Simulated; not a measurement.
# Te2W monolayer (2H): energy less the reference against strain, fitted and tested on a withheld row

System: Te2W monolayer (2H), 1 W and 2 Te in the cell.

Method: DFT PBEsol, scalar-relativistic, plane waves, PAW; PAW set soft_1. Settings shared by all rows: cutoff 420 eV, 9×9×1 k-mesh. The width is clamped, so the contraction across the strain that a free sheet shows is left out. Spin-orbit coupling is left out, which can matter for the heavy elements here. The starting cell was built on a prototype and not taken from a measurement. The PAW files were made for PBE; the program adapts parts of them to the functional of the run, but their partial waves stay those of PBE, an approximation that was not tested in this session. Only the zone centre was solved, so an instability at another wavevector cannot show here.

Energies are extrapolated to zero smearing, and E0 is that at rest; the cell is clamped and the atoms are relaxed.

The table, with one value held back:

```
strain (%)  energy less the reference (meV/atom)
        -3                                 10.45
        -2                                     ?
        -1                                  1.11
         0                                  0.00
         1                                  1.05
         2                                  4.10
         3                                  9.02
         4                                 15.67
         5                                 23.93
```

Fit the rows given and predict the energy less the reference at strain = -2 %.

**Law.** Counted from rest, the energy starts with the square of the strain, and a cubic term holds the first anharmonic part. In symbols, E = c2 x² + c3 x³, x in %, with energy less the reference in meV/atom.

**Fit.** Least squares on 7 rows gives c2 = 1.0827 and c3 = -0.025342.

```
strain (%)  computed     fit  computed − fit
        -3     10.45  10.429           0.021
        -1      1.11   1.108           0.002
         1      1.05   1.057          -0.007
         2      4.10   4.128          -0.028
         3      9.02   9.060          -0.040
         4     15.67  15.701          -0.031
         5     23.93  23.900           0.030
```

The cubic term is negative, so stretching costs less than compression of the same size.

**Prediction.** At strain = -2 % the law predicts 4.534 meV/atom. The computed value is 4.53 meV/atom, within one unit of its last digit of the prediction. The row lies between fitted rows, so this is an interpolation. The miss is of the size of the rounding of the printed values.

Measured cost of this study's runs, whether or not they are used above (PBEsol, Te2W, 3 atoms, k-mesh 9×9×1, cutoff 420 eV), all on 4 threads of Arm Neoverse V2, shared host:

| run | runs | wall time |
| --- | --- | --- |
| cell relaxation | 2 | 15 to 23 s each |
| DFPT phonons | 9 | 44 to 67 s each |
| relaxation of atoms | 8 | 23 to 26 s each |

[Logs are printed without paths, hosts, clocks, repeated set-up lines and the standing remarks that a program may print on its own settings, such as how far it seeks lower states.]

[Hosts, paths, dates, database ids (printed as entryN), source tags and the programs' standing remarks are cut or masked in the printed files.]
